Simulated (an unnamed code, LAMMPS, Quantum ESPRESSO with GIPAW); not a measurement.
# From local structure to NMR parameters in P8Al4Ca3O29

The model is an aluminophosphate glass of 44 atoms, P8Al4Ca3O29, relaxed by DFT.

```
atom      surroundings         further  mean bond (Å)  bridge angle (°)
 Al9             Al[4]  next 1 Al, 3 P          1.765               141
Al10             Al[4]        next 4 P          1.772               144
Al11             Al[4]  next 1 Al, 3 P          1.748               137
Al12             Al[5]        next 5 P          1.893               140
Ca13             Ca[8]               -          2.531                 -
Ca14             Ca[4]               -          2.242                 -
Ca15             Ca[6]               -          2.446                 -
 O16   bridging Al-O-P               -          1.664               140
 O17   bridging Al-O-P               -          1.656               156
 O18   bridging Al-O-P               -          1.644               158
 O19    bridging P-O-P       near 1 Ca          1.654               123
 O20   bridging Al-O-P       near 1 Ca          1.703               136
 O21   bridging Al-O-P       near 1 Ca          1.764               138
 O22  non-bridging P-O       near 2 Ca          1.517                 -
 O23    bridging P-O-P               -          1.632               136
 O24    bridging P-O-P               -          1.610               139
 O25  non-bridging P-O       near 1 Ca          1.498                 -
 O26   bridging Al-O-P               -          1.621               163
 O27   bridging Al-O-P               -          1.687               135
 O28  non-bridging P-O       near 1 Ca          1.510                 -
 O29  non-bridging P-O       near 2 Ca          1.513                 -
 O30  non-bridging P-O       near 1 Ca          1.493                 -
 O31  bridging Al-O-Al       near 1 Ca          1.721               118
 O32   bridging Al-O-P               -          1.663               143
 O33   bridging Al-O-P               -          1.644               145
 O34  non-bridging P-O       near 2 Ca          1.535                 -
 O35  non-bridging P-O       near 1 Ca          1.513                 -
 O36   bridging Al-O-P               -          1.658               120
 O37   bridging Al-O-P               -          1.754               141
 O38    bridging P-O-P               -          1.620               135
 O39  non-bridging P-O       near 1 Ca          1.484                 -
 O40   bridging Al-O-P               -          1.686               149
 O41   bridging Al-O-P               -          1.650               147
 O42  non-bridging P-O       near 2 Ca          1.519                 -
 O43   bridging Al-O-P       near 1 Ca          1.700               133
 O44   bridging Al-O-P               -          1.672               146
```

**Question.** What NMR parameters does DFT with PBE give for these sites (GIPAW shieldings, PAW field gradients)?

To turn shieldings into shifts, lines fitted to measured solids are used. 27Al: δ = (560.1 − σ) / 0.902, zero at aqueous Al3+, fitted to 7 measured sites in Al2O3, Al2PO4(OH)3, Al2SiO5, AlOOH, AlPO4 and Na2Al2B2O7, with a scatter of 4.0 ppm (standard error over the points kept). Those crystals were relaxed in atoms and cell by the unnamed code on the PAW set used for this model (soft_1). The σ that goes into the line is σ_iso plus the shape term of a spherical sample, 7.4 ppm here. No line is used for 43Ca: fewer than four measured compounds were at hand. Of the shifts, some of 27Al (fitted from 12.6 to 70.3 ppm) lie beyond the fitted range, where the error can exceed the scatter.

σ_iso holds no macroscopic shape term. C_Q is for 43Ca, 17O and 27Al.

```
atom  σ_iso (ppm)  span (ppm)  δ_iso (ppm)  C_Q (MHz)   η_Q
 Al9        507.1        68.2         50.5      -8.46  0.90
Al10        521.3        27.2         34.7      13.82  0.19
Al11        499.4        82.2         59.0     -10.50  0.88
Al12        544.1        68.9          9.5      -6.42  0.76
Ca13         1127          73            -      -3.77  0.39
Ca14         1079          75            -      -1.98  0.67
Ca15         1133          94            -       3.53  0.82
 O16        159.8           -            -      -7.46  0.17
 O17        174.3           -            -      -7.35  0.02
 O18        175.9           -            -      -7.36  0.15
 O19        101.2           -            -      -9.02  0.64
 O20        157.5           -            -      -6.49  0.37
 O21        117.4           -            -      -6.66  0.40
 O22        111.3           -            -      -5.48  0.45
 O23        117.1           -            -      -8.96  0.38
 O24        128.9           -            -      -8.89  0.43
 O25        128.1           -            -      -5.44  0.23
 O26        166.3           -            -      -6.84  0.07
 O27        161.5           -            -      -7.20  0.15
 O28        114.3           -            -      -5.57  0.16
 O29        113.5           -            -      -5.44  0.14
 O30        117.4           -            -      -5.00  0.10
 O31        225.5           -            -       3.02  0.18
 O32        173.3           -            -      -6.89  0.07
 O33        167.5           -            -      -6.81  0.10
 O34        105.5           -            -      -5.41  0.20
 O35        119.2           -            -      -5.76  0.18
 O36        160.3           -            -      -6.50  0.36
 O37        160.0           -            -      -7.45  0.25
 O38        121.4           -            -      -9.36  0.47
 O39        112.5           -            -      -5.63  0.22
 O40        160.1           -            -      -7.66  0.11
 O41        173.3           -            -      -6.86  0.09
 O42         99.7           -            -      -6.01  0.34
 O43        153.2           -            -      -7.03  0.28
 O44        160.3           -            -      -7.17  0.36
```

Non-bridging oxygens have smaller couplings than bridging ones (mean P_Q 5.6 against 7.4 MHz), as their bonds to the modifiers are more ionic. Higher coordination shields Al: the mean shift drops by 39 ppm for each further neighbour, judged on single atoms in some classes. Over the 15 sites of class bridging Al-O-P, σ_iso falls with the mean bond length, by 2.7 ppm for each 0.01 Å (correlation -0.76). The shares of structural units belong to this one small cell, cooled at 100 K/ps, and are not those of a real glass; strain and the lack of motion tend to raise C_Q of tetrahedral and modifier sites. In tests on four oxide crystals this set-up gave field gradients 4 to 9 % above those of a second PAW code at oxygen, and 6 % below at Al in corundum. Semilocal functionals place the empty d states of Ca too low, which deshields neighbouring O and F too much. The response used a single k-point, (¼, ¼, ¼). In tests on three oxide cells of about 25 atoms that left errors of 1 to 3.5 ppm on Si and Al, under 1 ppm on B, Li and H and 5 to 12 ppm on O (r.m.s., against a shifted 2×2×2 mesh); other nuclei were not tested. Spans missed by up to 10 ppm on Si and Al and by tens of ppm on O, so none are given for anions.

Measured cost of this study's runs, whether or not they are used above (PBE, Ca3Al4P8O29, 44 atoms), on shared hosts:

| program | run | k-mesh | cutoff | hardware | wall time |
| --- | --- | --- | --- | --- | --- |
| unnamed code | SCF and fields at the nuclei | 2×2×2 | 420 eV | 8 threads of Intel Xeon at 2.60GHz (Ice Lake) | 11 s |

Each time is that of one step. Some steps read the files of earlier runs, which need not all be listed here.

[Logs are printed without paths, hosts, clocks, repeated set-up lines and the standing remarks that a program may print on its own settings, such as how far it seeks lower states.]

[Hosts, paths, dates, database ids (printed as entryN), source tags and the programs' standing remarks are cut or masked in the printed files.]

[Where a shifted k mesh is named, it is that of the shielding runs; field gradients and relaxations by the unnamed code can have run on the unshifted mesh.]

[This study's Quantum ESPRESSO runs used a patched development version (8.0dev).]
